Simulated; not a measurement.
# Calculated records

```json
{"subject": "From HSE06 to G0W0: MoS2 (2H monolayer)", "lattice_ang": [[3.1167, -0.0, 0.0], [-1.5583, 2.6991, -0.0], [0.0, 0.0, 29.5]], "atoms": [["Mo", 0.3333, 0.6667, 0.5], ["S", 0.6667, 0.3333, 0.553], ["S", 0.6667, 0.3333, 0.447]], "method": "G0W0 on HSE06, plane waves, PAW (and 1 further level or step)", "program": "unnamed code", "settings_of_one_run": "cutoff 420 eV, 9×9×1 k-mesh, default PAW, empty bands 223, screening cutoff 54 eV, screening contour deformation, QP bands (v2, c2)", "cost": "2 runs, 59 s in all on 1 × NVIDIA H100 80GB HBM3 (shared by 6 runs) with 3 threads of AMD EPYC 7R13 (Zen 3), shared host (the runs of this entry)", "notes": "In doubt: masses and optical values from hybrid runs of this build are listed as unsure (in some of the runs), which bears on the screening that GW takes from such a start. Values taken over the cell’s volume include its vacuum. The structure was relaxed with PBEsol-D3(BJ). Limits: coarse mesh for a sheet; no spin-orbit coupling. The differences hold parts that these runs do not separate: finite bands, cutoffs and mesh, points of the zone that were not corrected, the start of G0W0, spin-orbit coupling missing from it, static nuclei, no electron-hole attraction, a cell that is not a measured one, and what each experiment reads as the gap. How much each gives is not known from the steps shown.", "results": {"hse06_gap_over_mesh_and_listed_points": "2.394 eV, direct, at k = (0.333, 0.333, 0.000)", "g0w0_hse06_gap_over_11_of_12_irreducible_mesh_points": "2.918 eV, direct, at k = (0.333, 0.333, 0.000)", "gw_settings": "9×9×1 mesh, 223 empty bands, screening to 54 eV", "known_limits": "finite bands, screening cutoff and k mesh; no spin-orbit coupling in G0W0"}}
```

[Paths, hosts, dates, memory and timing lines, banners, echoed tables and standing remarks are left out of the program output.]

[Logs are printed without paths, hosts, clocks, repeated set-up lines and the standing remarks that a program may print on its own settings, such as how far it seeks lower states.]

[Runs of the session that timed out or met a known fault of the program may be left out.]

[Cells called generated may have been cut or substituted from an entry of the Crystallography Open Database or the Materials Project.]

[Hosts, paths, dates, database ids (printed as entryN), source tags and the programs' standing remarks are cut or masked in the printed files.]
